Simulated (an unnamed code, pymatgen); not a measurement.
# Powder indexing, worked

Radiation: Co Kα (mean) X-rays, λ = 1.79026 Å. One phase. It contains Mo, Ge and S. Its calculated density is 3.88 g/cm³.

Calculated pattern (pymatgen): kinematic powder X-ray diffraction, neutral independent atoms without anomalous dispersion, Lorentz-polarisation factor of an unpolarised beam without monochromator, isotropic B of 0.94 Å² (Mo), 0.98 Å² (Ge) and 1.54 Å² (S). Listed are lines of intensity 0.1 or more between 0° and 65°.

2θ in degrees (relative intensity): 18.035 (1.3), 23.697 (100), 31.138 (0.6), 35.173 (4.7), 36.216 (5.4), 36.537 (19), 44.614 (35), 48.492 (0.3), 48.746 (0.2), 51.131 (22), 51.619 (22), 58.044 (2.5), 58.981 (16), 64.931 (10)

Q: What are the crystal system, the lattice parameters and the possible space groups?

A cell with tetragonal axes accounts for every line: 1/d² = (h² + k²)/a² + l²/c². Least squares over the listed lines gives 1/a² = 0.044952 and 1/c² = 0.007665 Å⁻².

```
2θ (°)  1/d² obs  hkl  1/d² calc
18.035   0.03066  002    0.03066
23.697   0.05262  101    0.05262
31.138   0.08991  110    0.08990
35.173   0.11394  103    0.11394
36.216   0.12056  112    0.12056
36.537   0.12264  004    0.12264
44.614   0.17981  200    0.17981
48.492   0.21047  202    0.21047
48.746   0.21254  114    0.21254
51.131   0.23242  211    0.23242
51.619   0.23657  105    0.23657
58.044   0.29375  213    0.29374
58.981   0.30245  204    0.30245
64.931   0.35962  220    0.35962
```

Cell: a = 4.7166 Å, c = 11.4221 Å; volume 254.1 Å³.

All indices obey h+k+l=2n, so the lattice is body-centred (I). The space group sets no further condition on zones or rows. Absences alone leave I4, I-4, I4/m, I422, I4mm, I-4m2, I-42m and I4/mmm; intensities must choose among them.

The cell's mass is ρV/1.6605 = 594 u, which 2 × GeMoS4 (296.84 u each) matches.

The pattern was computed from this structure, GeMoS4, I-4m2 (no. 119):

| site | atom | x | y | z |
| --- | --- | --- | --- | --- |
| 2a | Mo | 0 | 0 | 0 |
| 2c | Ge | 0 | 1/2 | 1/4 |
| 4e | S | 0 | 0 | 0.2042 |
| 4f | S | 0 | 1/2 | 0.0431 |

The structure is made up (other elements in a known structure type) and was relaxed with DFT (PBEsol) in that symmetry; it need not be stable.

Run times and hardware (GeMoS4), all on 4 threads of Arm Neoverse V1, shared host:

| program | run | level | atoms | k-mesh | cutoff | wall time |
| --- | --- | --- | --- | --- | --- | --- |
| pymatgen | X-ray powder pattern | – | – | – | – | 1.6 s |
| unnamed code | cell relaxation | PBEsol | 6 | 8×8×8 | 420 eV | 49 s |

[Logs are printed without paths, hosts, clocks, repeated set-up lines and the standing remarks that a program may print on its own settings, such as how far it seeks lower states.]

[A formula made up here can match a known compound.]
